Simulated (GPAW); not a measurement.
# Ru chain with one S atom in line: current against bias, fitted and tested on a withheld row

System: Ru chain with one S atom in line, 14 Ru and 1 S in the cell. Cell as run: a = 9.000, b = 9.000, c = 33.432 Å, angles 90.0, 90.0, 90.0°, 15 atoms. From the study “A Ru chain with one S atom in line: converging a transmission”.

Method: GPAW LCAO, PAW setups; Landauer transmission from Green's functions with principal layers (ASE), zero bias; GPAW LCAO, PAW setups; Landauer transmission from Green's functions with principal layers (ASE), zero bias (GPAW 26.7.0). Settings shared by all rows: DZP basis, LDA, grid spacing 0.2 Å, smearing width 0.1 eV, energies (-3, 3, 0.075) eV, broadening 0.0001 eV, 1×1×3 SCF mesh, 10 k-points along the leads, period 11.25 Å, temperature 200 K. The geometry was built from estimated bond lengths and not relaxed, so the numbers describe this model structure. The run had no spin polarisation, so a magnetic state, which chains and small molecules with open shells often have, wasn't tested. The currents use the zero-bias T(E) throughout, which holds only while the bias is small against the distance to the nearest feature.

Current through one cell, from the zero-bias transmission. not self-consistent under bias; the bias window is split evenly.

Computed values, one withheld:

| bias (V) | current (μA) |
| --- | --- |
| 0.1 | 21.6 |
| 0.2 | 43.2 |
| 0.5 | ? |
| 1 | 214.4 |
| 1.5 | 319.1 |
| 2 | 421.5 |

Q: What current should the row at bias = 0.5 V hold? Fit a suitable law to the other rows.

**Law.** With a transmission fixed at zero bias and a window split evenly, the current is odd in the bias: the first term is the conductance and the next ones follow the change of the transmission across the window. In symbols, I = c1 V + c3 V³ + c5 V⁵, with current in μA.

**Fit.** Least squares on 5 rows gives c1 = 215.928, c3 = -1.5861 and c5 = 0.072954.

| bias (V) | computed | fit | computed − fit |
| --- | --- | --- | --- |
| 0.1 | 21.6 | 21.59 | 0.01 |
| 0.2 | 43.2 | 43.17 | 0.03 |
| 1 | 214.4 | 214.41 | -0.01 |
| 1.5 | 319.1 | 319.09 | 0.01 |
| 2 | 421.5 | 421.50 | 0.00 |

In this fit the linear term is a conductance of 2.79 G₀ (G₀ = 77.48 μS).

**Prediction.** At bias = 0.5 V the law predicts 107.77 μA. The computed value is 107.9 μA, 0.13 above the prediction (0.1 % of it). The row lies between fitted rows, so this is an interpolation. The miss is 9 times the rms residual of the fit, 0.01.

Cost of the run (GPAW, transmission, LDA, LCAO, Ru14S, 15 atoms, k-mesh 1×1×3, basis dzp, transverse mesh 1×1): 2.8 min of wall time on 2 threads of Intel Xeon 6975P-C (Granite Rapids), shared host.

[Hosts, paths, dates, database ids (printed as entryN), source tags and the programs' standing remarks are cut or masked in the printed files.]
